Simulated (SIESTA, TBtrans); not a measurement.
# Transport through two Ir(111) faces with their outer planes 2.6 Å apart, first of a series, part 2 of 3

How does the conductance change along a series of junctions, the first being two Ir(111) faces with their outer planes 2.6 Å apart? The current runs along the third cell vector; the first and last atoms are layers of the leads.

SIESTA 5.4.2 and TBtrans 5.4.2; PBE, numerical atomic orbitals (DZP), PseudoDojo norm-conserving files converted to PSML; Green functions with half-infinite leads (the session's first sound run).

So far. Step 2 (The electrode): SIESTA lists orbital radii in bohr. The longest on the lead's atoms, 5.96 bohr, is 3.15 Å, so two such orbitals overlap up to 6.31 Å; the nearest atoms of layers two apart are 9.08 Å apart. The projectors of the pseudopotentials let the Hamiltonian reach a little farther than the overlap. Step 3 (The junction at zero bias, case gap 2.6 Å): This run is periodic; the leads' self-energies come in only at the next step.

## (4) T(E) at 0 V, case gap 2.6 Å

This step: PBE, numerical atomic orbitals (DZP), PseudoDojo norm-conserving files converted to PSML; Hamiltonian of the periodic cell between leads' self-energies (TBtrans 5.4.2).

With the Hamiltonian fixed, the transmission follows on an energy grid along the real axis; no further self-consistency is needed.

The input, TBT.fdf:

```
TS.Voltage 0 eV
TBT.HS DEV.TSHS
%block TBT.k
  18 0 0 0.0
  0 18 0 0.0
  0 0 1 0.0
%endblock TBT.k
%block TBT.Contour.line
  from -1.02 eV to 1.02 eV
  delta 0.04 eV
  method mid-rule
%endblock TBT.Contour.line
TBT.T.Bulk true
TBT.DOS.Gf true
TBT.T.Eig 0
TBT.Elecs.Eta 0.0001 eV
%include DEV.fdf
```

On the command line:

```
$ OMP_NUM_THREADS=1 mpirun -n 4 tbtrans TBT.fdf > s0.tbt0.out
```

Output:

```text
[set-up: chosen lines alone; mixer, timer, moment and ruler lines and repeats of a warning are left out throughout]
                           *  WELCOME TO TBtrans  *
reinit: Reading from file TBT.fdf
reinit: System Label: DEV
tbt: Number of transport k-points = 164
tbt: Electronic temperature (reference)             =  300.0000 K
tbt: No applied bias
tbt:           >> Electrodes <<
tbt: >> Left
tbt:   Chemical shift                               =    0.000000 eV
tbt:   Electronic temperature                       =  300.000000 K
tbt:   Electrode self-energy imaginary Eta          =  0.1000E-03 eV
tbt: >> Right
tbt:   Chemical shift                               =    0.000000 eV
tbt:   Electronic temperature                       =  300.000000 K
tbt:   Electrode self-energy imaginary Eta          =  0.1000E-03 eV
ts:              >> TBtrans contour <<
 Left principal cell is perfect!
 Right principal cell is perfect!
Region (6): [A]-device
  [ 4 -- 9 ]
  [ 1 -- 3 ]
  [ 4 -- 5 ]
  [ 10 -- 12 ]
  [ 8 -- 9 ]
Region (4): [TRI] device region
tbt: [memory] sum of electrode and sparse: 6.835 MB
tbt: Estimated file size of DEV.TBT.nc: 7.380 MB
[...]
Currents (ensure entire Fermi function window):
Left -> Right, V [V] / I [A]:  0.00000     V /  0.00000     A
Left -> Right, V [V] / P [W]:  0.00000     V /  0.00000     W
```

Wall time 90 s (4 MPI ranks of Arm Neoverse N1, shared host); peak memory 0.19 GiB.

Numbers from this step:

* transmission at the Fermi level: 1.358
* open channels of the lead: 1.690
* conductance: 1.341 G₀
* conductance per area: 1.60e15 S/m²
* thermopower: -5.562 μV/K

One spin. Table of transmission by energy, zero at the Fermi level:

energy (eV), transmission and a bar from the least value:
```
   -1.000       1.11 #########
   -0.920       1.13 ##########
   -0.800       1.15 ###########
   -0.720       1.15 ###########
   -0.600       1.23 ###############
   -0.520       1.23 ###############
   -0.440       1.21 ##############
   -0.400       1.25 ################
   -0.320       1.21 ##############
   -0.240       1.22 ###############
   -0.160       1.21 ##############
   -0.040       1.29 ##################
    0.000       1.36 ######################
    0.040       1.39 ########################
    0.160       1.45 ###########################
    0.240       1.41 #########################
    0.320       1.39 ########################
    0.440       1.51 ##############################
    0.480       1.51 ##############################
    0.520       1.50 ##############################
    0.600       1.43 ##########################
    0.640       1.49 #############################
    0.720       1.42 ##########################
    0.800       1.26 #################
    0.920       1.05 ######
    1.000       0.94
```

At the mean Fermi level; k in fractions of b1, b2. Transmission by k, the first 40 of 164 rows:

```csv
k1,k2,weight,t
-0.4444,2.27e-17,0.006173,1.755
-0.3889,4.51e-18,0.006173,0.705
-0.3333,2.59e-17,0.006173,1.745
-0.2778,2.74e-17,0.006173,1.575
-0.2222,1.14e-17,0.006173,1.658
-0.1667,1.29e-17,0.006173,1.658
-0.1111,5.68e-18,0.006173,1.626
-0.05556,2.84e-18,0.006173,1.555
0,0,0.003086,1.464
0.5,-1.35e-18,0.003086,1.754
-0.4444,0.05556,0.006173,1.745
-0.3889,0.05556,0.006173,0.8162
-0.3333,0.05556,0.006173,1.748
-0.2778,0.05556,0.006173,1.846
-0.2222,0.05556,0.006173,1.615
-0.1667,0.05556,0.006173,1.646
-0.1111,0.05556,0.006173,1.635
-0.05556,0.05556,0.006173,1.607
0,0.05556,0.006173,1.555
0.05556,0.05556,0.006173,1.555
0.1111,0.05556,0.006173,1.607
0.1667,0.05556,0.006173,1.635
0.2222,0.05556,0.006173,1.646
0.2778,0.05556,0.006173,1.615
0.3333,0.05556,0.006173,1.845
0.3889,0.05556,0.006173,1.749
0.4444,0.05556,0.006173,0.8162
0.5,0.05556,0.006173,1.745
-0.4444,0.1111,0.006173,0.8841
-0.3889,0.1111,0.006173,1.292
-0.3333,0.1111,0.006173,1.752
-0.2778,0.1111,0.006173,1.225
-0.2222,0.1111,0.006173,1.706
-0.1667,0.1111,0.006173,1.611
-0.1111,0.1111,0.006173,1.627
-0.05556,0.1111,0.006173,1.635
0,0.1111,0.006173,1.626
0.05556,0.1111,0.006173,1.607
0.1111,0.1111,0.006173,1.626
0.1667,0.1111,0.006173,1.635
```

Mulliken DOS an atom, one spin over height of the atomic layer and energy from the Fermi level.

Ten even steps from '_' (0.32 states/eV) to '@' (0.99 states/eV), each cell a mean:
```
----====----
**========**
%%##++++##%%
@@%%####%%@@
@@%%****%%@@
%%##****##%%
++++====++++
--========--
::--------::
==++++++++==
::::----::::
....::::....
____....____
____....____
____::::____
::::====::::
==::----::==
--::----::--
::..----..::
....::::....
....::::....
....----....
```
Columns: height of the atomic layer (Å) from 7.82 to 19.4 (not evenly spaced); rows upwards: energy from the Fermi level (eV) from -1 to 1.

One spin. Open channels of the lead against energy, zero at the Fermi level:

```csv
energy (eV),open channels of the lead
-1.000,1.54
-0.920,1.48
-0.880,1.50
-0.800,1.50
-0.720,1.54
-0.640,1.65
-0.600,1.63
-0.520,1.63
-0.440,1.52
-0.360,1.52
-0.320,1.47
-0.240,1.45
-0.160,1.45
-0.120,1.45
-0.040,1.58
0.000,1.69
0.040,1.69
0.120,1.75
0.160,1.87
0.240,1.78
0.320,1.71
0.360,1.87
0.440,1.99
0.520,2.04
0.600,1.97
0.640,2.02
0.720,1.91
0.800,1.75
0.880,1.56
0.920,1.36
1.000,1.16
```

One spin; device region. The density of states, device by energy, zero at the Fermi level; read off at these points:

```csv
energy (eV),"density of states, device (states/eV)"
-1.000,2.74
-0.920,2.83
-0.800,2.51
-0.720,2.74
-0.600,3.05
-0.520,3.26
-0.480,3.80
-0.440,3.25
-0.320,2.33
-0.240,2.19
-0.160,2.19
-0.040,2.67
0.000,3.05
0.040,3.01
0.120,4.21
0.160,3.95
0.240,3.15
0.320,3.38
0.360,4.39
0.440,4.17
0.520,5.04
0.600,5.54
0.680,5.67
0.720,5.19
0.800,4.85
0.920,3.53
0.960,3.93
1.000,3.09
```

The conductance is 1.34 G0. By hand: With G0 = 2e²/h = 77.48 µS, G = 1.34 × 77.48 µS = 104 µS, a resistance of 9.62 kΩ a cell. Mott's formula S = −(π²k²T/3e) d ln T/dE has the factor 7.33 µV/K × eV at 300 K; T(−0.05 eV) = 1.275 and T(+0.05 eV) = 1.391 give a slope of 0.870 per eV and S ≈ -6.38 µV/K, against -5.56 from the full integral. Per area that is a resistance of 6.2e-4 Ω µm², or 0.117 fΩ m² once the contact resistance of the lead's 1.650 channels (thermal mean) is taken off.

## (5) The junction at zero bias, case gap 3.1 Å

This step: PBE, numerical atomic orbitals (DZP), PseudoDojo norm-conserving files converted to PSML; periodic run of the junction (SIESTA 5.4.2).

Changed here: gap 3.1 Å.

The input, DEV.fdf:

```
SystemLabel DEV
NumberOfAtoms 12
NumberOfSpecies 1
%block ChemicalSpeciesLabel
  1 77 Ir
%endblock ChemicalSpeciesLabel
LatticeConstant 1.0 Ang
%block LatticeVectors
  2.736503 0.000000 0.000000
  1.368252 2.369881 0.000000
  0.000000 0.000000 27.677801
%endblock LatticeVectors
AtomicCoordinatesFormat Ang
%block AtomicCoordinatesAndAtomicSpecies
  0.000000 0.000000 1.117173 1
  1.368252 0.789960 3.351518 1
  2.736503 1.579921 5.585864 1
  0.000000 0.000000 7.820209 1
  1.368252 0.789960 10.054555 1
  2.736503 1.579921 12.288900 1
  0.000000 0.000000 15.388900 1
  1.368252 0.789960 17.623246 1
  2.736503 1.579921 19.857592 1
  0.000000 0.000000 22.091937 1
  1.368252 0.789960 24.326283 1
  2.736503 1.579921 26.560628 1
%endblock AtomicCoordinatesAndAtomicSpecies
XC.Functional GGA
XC.Authors PBE
PAO.BasisSize DZP
PAO.EnergyShift 0.01 Ry
PAO.SplitNorm 0.15
Mesh.Cutoff 300 Ry
ElectronicTemperature 300 K
Spin non-polarized
MaxSCFIterations 200
SCF.MustConverge true
SCF.DM.Tolerance 0.0001
SCF.H.Tolerance 0.001 eV
SCF.Mixer.Method Pulay
SCF.Mixer.Weight 0.05
SCF.Mixer.History 10
WriteMullikenPop 1
%block kgrid.MonkhorstPack
  10 0 0 0.0
  0 10 0 0.0
  0 0 2 0.0
%endblock kgrid.MonkhorstPack
%block TS.Elecs
  Left
  Right
%endblock TS.Elecs
%block TS.Elec.Left
  HS ELEC.TSHS
  DM-init bulk
  chemical-potential Left
  semi-inf-direction -A3
  electrode-position 1
  bulk true
  Eta 0.0001 eV
  Out-of-core true
  tbt.Out-of-core false
%endblock TS.Elec.Left
%block TS.Elec.Right
  HS ELEC.TSHS
  DM-init bulk
  chemical-potential Right
  semi-inf-direction +A3
  electrode-position end -1
  bulk true
  Eta 0.0001 eV
  Out-of-core true
  tbt.Out-of-core false
%endblock TS.Elec.Right
%block TS.ChemPots
  Left
  Right
%endblock TS.ChemPots
%block TS.ChemPot.Left
  mu V/2
  contour.eq
    begin
      C-Left
      T-Left
    end
%endblock TS.ChemPot.Left
%block TS.Contour.C-Left
  part circle
  from -120.0 eV + V/2 to -10 kT + V/2
  points 40
  method g-legendre
%endblock TS.Contour.C-Left
%block TS.Contour.T-Left
  part tail
  from prev to inf
  points 10
  method g-fermi
%endblock TS.Contour.T-Left
%block TS.ChemPot.Right
  mu -V/2
  contour.eq
    begin
      C-Right
      T-Right
    end
%endblock TS.ChemPot.Right
%block TS.Contour.C-Right
  part circle
  from -120.0 eV - V/2 to -10 kT - V/2
  points 40
  method g-legendre
%endblock TS.Contour.C-Right
%block TS.Contour.T-Right
  part tail
  from prev to inf
  points 10
  method g-fermi
%endblock TS.Contour.T-Right
TS.Elecs.Neglect.Principal true
TS.Contours.Eq.Pole 2.5 eV
%block TS.Contours.nEq
  neq
%endblock TS.Contours.nEq
%block TS.Contour.nEq.neq
  part line
  from -|V|/2 - 5 kT to |V|/2 + 5 kT
  delta 0.02 eV
  method mid-rule
%endblock TS.Contour.nEq.neq
Diag.ParallelOverK true
SaveElectrostaticPotential true
DM.UseSaveDM true
SolutionMethod diagon
TS.HS.Save true
```

On the command line:

```
$ OMP_NUM_THREADS=1 mpirun -n 4 siesta DEV.fdf > s1.scf0.out
```

Output:

```text
[...]
initatomlists: Number of atoms, orbitals, and projectors:     12   228   384
siesta: k-grid: Number of k-points = 116
Attempting to read DM from file... Failed...
InitMesh: MESH = 30 x 30 x 300 = 270000
[...]
iscf     Eharris(eV)        E_KS(eV)     FreeEng(eV)     dDmax    Ef(eV) dHmax(eV)
[...]
scf:   24   -37588.001101   -37588.001102   -37588.022763  0.000083 -1.482176  0.001617
   scf:   25   -37588.001103   -37588.001102   -37588.022763  0.000063 -1.482322  0.001174
   scf:   26   -37588.001104   -37588.001103   -37588.022763  0.000020 -1.482375  0.001066
   scf:   27   -37588.001106   -37588.001105   -37588.022763  0.000043 -1.482507  0.000853
[...]
SCF Convergence by DM+H criterion
max |DM_out - DM_in|         :     0.0000429246
max |H_out - H_in|      (eV) :     0.0008526533
SCF cycle converged after 27 iterations
siesta:         Total =  -37588.001105
siesta:         Fermi =      -1.482507
Job completed
```

It took 1.8 min on 4 MPI ranks; peak memory 0.87 GiB.

Counted from each run's Fermi level, the end layer's on-site energies lie 0.0081 eV from those of the bulk electrode, a small step on average.

## (6) T(E) at 0 V, case gap 3.1 Å

This step: PBE, numerical atomic orbitals (DZP), PseudoDojo norm-conserving files converted to PSML; Hamiltonian of the periodic cell between leads' self-energies (TBtrans 5.4.2).

TBT.fdf is that of step 4.

On the command line:

```
$ OMP_NUM_THREADS=1 mpirun -n 4 tbtrans TBT.fdf > s1.tbt0.out
```

Output:

```text
[set-up: chosen lines alone; mixer, timer, moment and ruler lines and repeats of a warning are left out throughout]
                           *  WELCOME TO TBtrans  *
reinit: Reading from file TBT.fdf
reinit: System Label: DEV
tbt: Number of transport k-points = 164
tbt: Electronic temperature (reference)             =  300.0000 K
tbt: No applied bias
tbt:           >> Electrodes <<
tbt: >> Left
tbt:   Chemical shift                               =    0.000000 eV
tbt:   Electronic temperature                       =  300.000000 K
[...]
tbt:   Chemical shift                               =    0.000000 eV
tbt:   Electronic temperature                       =  300.000000 K
tbt:   Electrode self-energy imaginary Eta          =  0.1000E-03 eV
ts:              >> TBtrans contour <<
 Left principal cell is perfect!
 Right principal cell is perfect!
Region (6): [A]-device
  [ 4 -- 9 ]
  [ 1 -- 3 ]
  [ 4 -- 5 ]
  [ 10 -- 12 ]
  [ 8 -- 9 ]
Region (4): [TRI] device region
tbt: [memory] sum of electrode and sparse: 6.765 MB
tbt: Estimated file size of DEV.TBT.nc: 7.380 MB
[...]
Currents (ensure entire Fermi function window):
Left -> Right, V [V] / I [A]:  0.00000     V /  0.00000     A
Left -> Right, V [V] / P [W]:  0.00000     V /  0.00000     W
```

The job ended after 90 s (4 MPI ranks; peak memory 0.2 GiB).

One spin. The transmission by energy, zero at the Fermi level:

energy (eV), transmission and a bar from the least value:
```
   -1.000       0.55 
   -0.960       0.56 
   -0.880       0.66 #######
   -0.840       0.68 ########
   -0.800       0.70 #########
   -0.720       0.72 ###########
   -0.680       0.76 #############
   -0.640       0.81 ################
   -0.560       0.83 #################
   -0.520       0.82 #################
   -0.440       0.88 ####################
   -0.400       0.87 ####################
   -0.360       0.82 #################
   -0.280       0.79 ###############
   -0.240       0.80 ###############
   -0.200       0.81 #################
   -0.120       0.81 ################
   -0.080       0.87 ####################
   -0.040       0.91 #######################
    0.000       0.95 #########################
    0.040       0.99 ############################
    0.080       0.98 ###########################
    0.120       1.00 ############################
    0.160       1.03 ##############################
    0.200       1.00 ############################
    0.240       0.94 #########################
    0.280       0.95 #########################
    0.360       0.92 #######################
    0.400       0.91 ######################
    0.440       0.91 #######################
    0.520       0.95 #########################
    0.560       0.91 ######################
    0.640       0.90 ######################
    0.680       0.88 ####################
    0.720       0.87 ####################
    0.800       0.81 ################
    0.840       0.77 ##############
    0.880       0.74 ############
    0.960       0.69 #########
    1.000       0.62 ####
```

The conductance is 0.944 G0, 30 % under that of the case gap 2.6 Å. Per area that is a resistance of 8.9e-4 Ω µm², or 0.380 fΩ m² once the contact resistance of the lead's 1.650 channels (thermal mean) is taken off.

## (7) The junction at zero bias, case gap 3.6 Å

This step: PBE, numerical atomic orbitals (DZP), PseudoDojo norm-conserving files converted to PSML; periodic run of the junction (SIESTA 5.4.2).

Changed here: gap 3.6 Å.

Edit DEV.fdf of step 5 so:

```diff
@@ -10,3 +10,3 @@
   1.368252 2.369881 0.000000
-  0.000000 0.000000 27.677801
+  0.000000 0.000000 28.177801
 %endblock LatticeVectors
@@ -20,8 +20,8 @@
   2.736503 1.579921 12.288900 1
-  0.000000 0.000000 15.388900 1
-  1.368252 0.789960 17.623246 1
-  2.736503 1.579921 19.857592 1
-  0.000000 0.000000 22.091937 1
-  1.368252 0.789960 24.326283 1
-  2.736503 1.579921 26.560628 1
+  0.000000 0.000000 15.888900 1
+  1.368252 0.789960 18.123246 1
+  2.736503 1.579921 20.357592 1
+  0.000000 0.000000 22.591937 1
+  1.368252 0.789960 24.826283 1
+  2.736503 1.579921 27.060628 1
 %endblock AtomicCoordinatesAndAtomicSpecies
```

On the command line:

```
$ OMP_NUM_THREADS=1 mpirun -n 4 siesta DEV.fdf > s2.scf0.out
```

Output:

```text
[...]
initatomlists: Number of atoms, orbitals, and projectors:     12   228   384
siesta: k-grid: Number of k-points = 116
Attempting to read DM from file... Failed...
InitMesh: MESH = 30 x 30 x 300 = 270000
[...]
iscf     Eharris(eV)        E_KS(eV)     FreeEng(eV)     dDmax    Ef(eV) dHmax(eV)
[...]
scf:   30   -37587.440390   -37587.440390   -37587.462128  0.000042 -1.547407  0.001111
   scf:   31   -37587.440390   -37587.440390   -37587.462128  0.000015 -1.547437  0.001913
   scf:   32   -37587.440392   -37587.440391   -37587.462128  0.000022 -1.547463  0.001101
   scf:   33   -37587.440390   -37587.440391   -37587.462128  0.000032 -1.547523  0.000738
[...]
SCF Convergence by DM+H criterion
max |DM_out - DM_in|         :     0.0000319503
max |H_out - H_in|      (eV) :     0.0007379688
SCF cycle converged after 33 iterations
siesta:         Total =  -37587.440391
siesta:         Fermi =      -1.547523
Job completed
```

Wall time 2.2 min (4 MPI ranks); peak memory 0.86 GiB.

Counted from each run's Fermi level, the end layer's on-site energies lie 0.011 eV from those of the bulk electrode, a small step on average.

## (8) Transmission at zero bias, case gap 3.6 Å

This step: PBE, numerical atomic orbitals (DZP), PseudoDojo norm-conserving files converted to PSML; Hamiltonian of the periodic cell between leads' self-energies (TBtrans 5.4.2).

TBT.fdf is that of step 6.

On the command line:

```
$ OMP_NUM_THREADS=1 mpirun -n 4 tbtrans TBT.fdf > s2.tbt0.out
```

Output:

```text
[set-up: chosen lines alone; mixer, timer, moment and ruler lines and repeats of a warning are left out throughout]
                           *  WELCOME TO TBtrans  *
reinit: Reading from file TBT.fdf
reinit: System Label: DEV
tbt: Number of transport k-points = 164
tbt: Electronic temperature (reference)             =  300.0000 K
tbt: No applied bias
tbt:           >> Electrodes <<
tbt: >> Left
tbt:   Chemical shift                               =    0.000000 eV
tbt:   Electronic temperature                       =  300.000000 K
[...]
tbt:   Chemical shift                               =    0.000000 eV
tbt:   Electronic temperature                       =  300.000000 K
tbt:   Electrode self-energy imaginary Eta          =  0.1000E-03 eV
ts:              >> TBtrans contour <<
 Left principal cell is perfect!
 Right principal cell is perfect!
Region (6): [A]-device
  [ 4 -- 9 ]
  [ 1 -- 3 ]
  [ 4 -- 5 ]
  [ 10 -- 12 ]
  [ 8 -- 9 ]
Region (4): [TRI] device region
tbt: [memory] sum of electrode and sparse: 6.651 MB
tbt: Estimated file size of DEV.TBT.nc: 7.380 MB
[...]
Currents (ensure entire Fermi function window):
Left -> Right, V [V] / I [A]:  0.00000     V /  0.00000     A
Left -> Right, V [V] / P [W]:  0.00000     V /  0.00000     W
```

The job ended after 90 s (4 MPI ranks; peak memory 0.21 GiB).

One spin. Transmission against energy, zero at the Fermi level:

```csv
energy (eV),transmission
-1.000,0.440
-0.920,0.466
-0.800,0.523
-0.720,0.503
-0.600,0.669
-0.520,0.673
-0.440,0.700
-0.320,0.632
-0.240,0.630
-0.160,0.581
-0.040,0.664
0.000,0.674
0.040,0.682
0.080,0.724
0.160,0.677
0.240,0.647
0.320,0.581
0.440,0.576
0.520,0.557
0.600,0.560
0.720,0.487
0.800,0.466
0.920,0.410
1.000,0.349
```

The conductance is 0.672 G0, 0.50 times that of the case gap 2.6 Å. Per area that is a resistance of 0.00124 Ω µm², or 0.738 fΩ m² once the contact resistance of the lead's 1.650 channels (thermal mean) is taken off.

## (9) The junction at zero bias, case gap 4.1 Å

This step: PBE, numerical atomic orbitals (DZP), PseudoDojo norm-conserving files converted to PSML; periodic run of the junction (SIESTA 5.4.2).

Changed here: gap 4.1 Å.

Edit DEV.fdf of step 7 so:

```diff
@@ -10,3 +10,3 @@
   1.368252 2.369881 0.000000
-  0.000000 0.000000 28.177801
+  0.000000 0.000000 28.677801
 %endblock LatticeVectors
@@ -20,8 +20,8 @@
   2.736503 1.579921 12.288900 1
-  0.000000 0.000000 15.888900 1
-  1.368252 0.789960 18.123246 1
-  2.736503 1.579921 20.357592 1
-  0.000000 0.000000 22.591937 1
-  1.368252 0.789960 24.826283 1
-  2.736503 1.579921 27.060628 1
+  0.000000 0.000000 16.388900 1
+  1.368252 0.789960 18.623246 1
+  2.736503 1.579921 20.857592 1
+  0.000000 0.000000 23.091937 1
+  1.368252 0.789960 25.326283 1
+  2.736503 1.579921 27.560628 1
 %endblock AtomicCoordinatesAndAtomicSpecies
```

On the command line:

```
$ OMP_NUM_THREADS=1 mpirun -n 4 siesta DEV.fdf > s3.scf0.out
```

Output:

```text
[...]
initatomlists: Number of atoms, orbitals, and projectors:     12   228   384
siesta: k-grid: Number of k-points = 116
Attempting to read DM from file... Failed...
InitMesh: MESH = 30 x 30 x 300 = 270000
[...]
iscf     Eharris(eV)        E_KS(eV)     FreeEng(eV)     dDmax    Ef(eV) dHmax(eV)
[...]
scf:   25   -37587.099235   -37587.099236   -37587.123249  0.000170 -1.591628  0.001792
   scf:   26   -37587.099238   -37587.099237   -37587.123250  0.000059 -1.591684  0.001896
   scf:   27   -37587.099244   -37587.099241   -37587.123251  0.000168 -1.591767  0.001096
   scf:   28   -37587.099241   -37587.099241   -37587.123251  0.000020 -1.591816  0.000927
[...]
SCF Convergence by DM+H criterion
max |DM_out - DM_in|         :     0.0000197169
max |H_out - H_in|      (eV) :     0.0009269083
SCF cycle converged after 28 iterations
siesta:         Total =  -37587.099241
siesta:         Fermi =      -1.591816
Job completed
```

It took 1.8 min on 4 MPI ranks; peak memory 0.86 GiB.

Counted from each run's Fermi level, the end layer's on-site energies lie 0.016 eV from those of the bulk electrode, a small step on average.

(Continued in part 3 of 3.)

[Logs are printed without paths, hosts, clocks, repeated set-up lines and the standing remarks that a program may print on its own settings, such as how far it seeks lower states.]

[Hosts, paths, dates, database ids (printed as entryN), source tags and the programs' standing remarks are cut or masked in the printed files.]

[The hand estimate by Mott's formula is printed only where it lies within 25 % of the full integral.]
